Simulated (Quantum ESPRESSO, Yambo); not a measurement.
Planning a run of Quantum ESPRESSO 7.5 on SnI2 (1T monolayer). The input:

```
&control
  calculation = 'scf'
  prefix = 'x'
  outdir = 'o'
  pseudo_dir = 'pseudo'
/
&system
  ibrav = 0
  nat = 3
  ntyp = 2
  ecutwfc = 84.0
  nbnd = 41
  force_symmorphic = .true.
/
&electrons
  conv_thr = 1e-10
  electron_maxstep = 80
  mixing_beta = 0.5
/
ATOMIC_SPECIES
  Sn 118.71 Sn.upf
  I 126.9 I.upf
CELL_PARAMETERS angstrom
  4.4869995947 0.0000000002 0.0000000000
  -2.2434997976 3.8858556356 0.0000000000
  0.0000000000 0.0000000000 16.0000000000
ATOMIC_POSITIONS crystal
  Sn 0.0000000000 0.0000000000 0.5000000000
  I 0.3333333333 0.6666666667 0.6184091796
  I 0.6666666667 0.3333333333 0.3815908204
K_POINTS automatic
  9 9 1 0 0 0
```

```sh
OMP_NUM_THREADS=1 mpirun -n 8 pw.x -nk 8 -in pw.in > pw.out
```

Question: Estimate wall time and host memory on 8 MPI ranks of Arm Neoverse V1, shared host.

It took 47 s; on shared hardware allow 24 s to 95 s. Peak host memory was 1.9 GiB.

[Paths, hosts, dates, memory and timing lines, banners, echoed tables and standing remarks are left out of the program output.]

[Logs are printed without paths, hosts, clocks, repeated set-up lines and the standing remarks that a program may print on its own settings, such as how far it seeks lower states.]

[Runs of the session that timed out or met a known fault of the program may be left out.]

[Hosts, paths, dates, database ids (printed as entryN), source tags and the programs' standing remarks are cut or masked in the printed files.]
